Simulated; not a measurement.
## LiBeF3 (model cell, started as cubic perovskite with Be in the octahedra), mode at q = (0, 0.25, 0.25) of 189.7i cm⁻¹, pattern of space group no. 51: energy from the parent against largest atomic shift, fitted and tested on a withheld row

System: LiBeF3 (model cell, started as cubic perovskite with Be in the octahedra), mode at q = (0, 0.25, 0.25) of 189.7i cm⁻¹, pattern of space group no. 51, 4 Li, 4 Be and 12 F in the cell. Cell as run: a = 3.497, b = 4.946, c = 9.892 Å, angles 90.0, 90.0, 90.0°, 20 atoms. From the study “What LiBeF3 (model cell, started as cubic perovskite with Be in the octahedra) distorts into”.

Method: DFT PBE, scalar-relativistic, plane waves, PAW; PAW set soft_1. Settings shared by all rows: cutoff 420 eV. Each path keeps the symmetry of its pattern, so a lower phase may lie along a pattern not tried. The volume moved by more than a tenth on the k mesh of the start, so the energy gain is rough. The starting cell was built on a prototype and not taken from a measurement, so the phase need not exist.

The table, with one value held back:

```tsv
largest atomic shift (Å)	energy from the parent (meV/atom)
0	0.000
0.04	-0.097
0.08	?
0.14	-1.152
0.22	-2.688
0.32	-5.030
0.45	-7.246
0.6	-3.612
```

**Question.** Choose a law, fit it, and give the withheld energy from the parent (largest atomic shift = 0.08 Å).

**Law.** Measured from the parent, where it is zero, the energy is expanded in even powers of the amplitude, as for a mode whose two signs are alike. In symbols, E = c2 u² + c4 u⁴ + c6 u⁶, with energy from the parent in meV/atom.

**Fit.** Least squares on 6 rows gives c2 = -60.5129, c4 = 98.9633 and c6 = 114.6.

```tsv
largest atomic shift (Å)	computed	fit	computed − fit
0.04	-0.097	-0.0966	-0.0004
0.14	-1.152	-1.1472	-0.0048
0.22	-2.688	-2.6840	-0.0040
0.32	-5.030	-5.0358	0.0058
0.45	-7.246	-7.2441	-0.0019
0.6	-3.612	-3.6122	0.0002
```

The quadratic term is negative, so the parent is unstable along this mode; the fit's minimum lies at u = 0.47 Å, 7.3 meV/atom down.

**Prediction.** At largest atomic shift = 0.08 Å the law predicts -0.3832 meV/atom. The computed value is -0.385 meV/atom, 0.0018 below the prediction. The row lies between fitted rows, so this is an interpolation. The miss is smaller than the rms residual of the fit, 0.0036.

Measured cost of this study's runs, whether or not they are used above (PBE, LiBeF3, cutoff 420 eV), all on 4 threads of Arm Neoverse V1, shared host:

| run | atoms | k-mesh | q-mesh | runs | wall time |
| --- | --- | --- | --- | --- | --- |
| SCF | 5 | 6×6×6 | – | 1 | 0.46 s |
| cell relaxation | 5 | 6×6×6 | – | 3 | 2.2 to 38 s each |
| cell relaxation | 5 | 8×8×8 | – | 4 | 1.2 s to 3.6 min each |
| DFPT phonons | 5 | 8×8×8 | – | 1 | 18 s |
| DFPT phonons | 5 | 8×8×8 | 4×4×4 | 1 | 3.8 min |
| SCF | 5 | 8×8×8 | – | 25 | 0.6 to 3.1 s each |
| DFPT phonons | 5 | 6×6×6 | – | 2 | 31 to 58 s each |
| cell relaxation | 5 | 8×4×4 | – | 1 | 2.8 s |
| DFPT phonons | 5 | 8×4×4 | – | 1 | 34 s |
| SCF | 20 | 6×4×2 | – | 8 | 6.4 to 8.3 s each |

[Logs are printed without paths, hosts, clocks, repeated set-up lines and the standing remarks that a program may print on its own settings, such as how far it seeks lower states.]

[Hosts, paths, dates, database ids (printed as entryN), source tags and the programs' standing remarks are cut or masked in the printed files.]
